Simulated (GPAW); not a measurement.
Records of electronic-structure calculations.

**Ballistic transport through O2 in line between two Nb chains, cheap and dear**

The cell holds 16 atoms: 14 Nb and 2 O. Its edges and angles: a = 9.000 Å, b = 9.000 Å, c = 35.089 Å, α = 90.0°, β = 90.0°, γ = 90.0°. Regions: left lead, 7 atoms (7 Nb); channel, 2 atoms (2 O); right lead, 7 atoms (7 Nb). Vacuum lies along a and b. The structure is stacked along c, and the current runs across the ab planes.

| Item | Value |
| --- | --- |
| method | GPAW LCAO, PAW setups; Landauer transmission from Green's functions with principal layers (ASE), zero bias (and 1 further level or step) |
| program | GPAW 26.7.0 |
| settings of one run | DZP basis, PBE, grid spacing 0.18 Å, smearing width 0.1 eV, energies (-3, 3, 0.075) eV, broadening 0.0001 eV, 1×1×2 SCF mesh, 10 k-points along the leads, period 11.75 Å, temperature 300 K, bias (0.1, 0.2, 0.5, 1, 1.5, 2) V |
| cost | 6 runs, 17 min in all on 1 thread of Arm Neoverse V2, shared host (the runs of this entry) |
| notes | The geometry was built from estimated bond lengths and not relaxed, so the numbers describe this model structure. The run had no spin polarisation, so a magnetic state, which chains and small molecules with open shells often have, wasn’t tested. The currents use the zero-bias T(E) throughout, which holds only while the bias is small against the distance to the nearest feature. |
| conductance | 1.40 G₀ |
| transmission at the Fermi level, mean of the spins | 1.41 |
| thermopower | about 0 (under 1.5 μV/K) |

In the dzp basis the junction conducts 1.40 G₀ at 300 K, with T = 1.41 a spin at the Fermi level; the sz basis reaches that conductance within 10 %. At the Fermi level the three most open eigenchannels pass 0.68, 0.35 and 0.35.

[Hosts, paths, dates, database ids (printed as entryN), source tags and the programs' standing remarks are cut or masked in the printed files.]
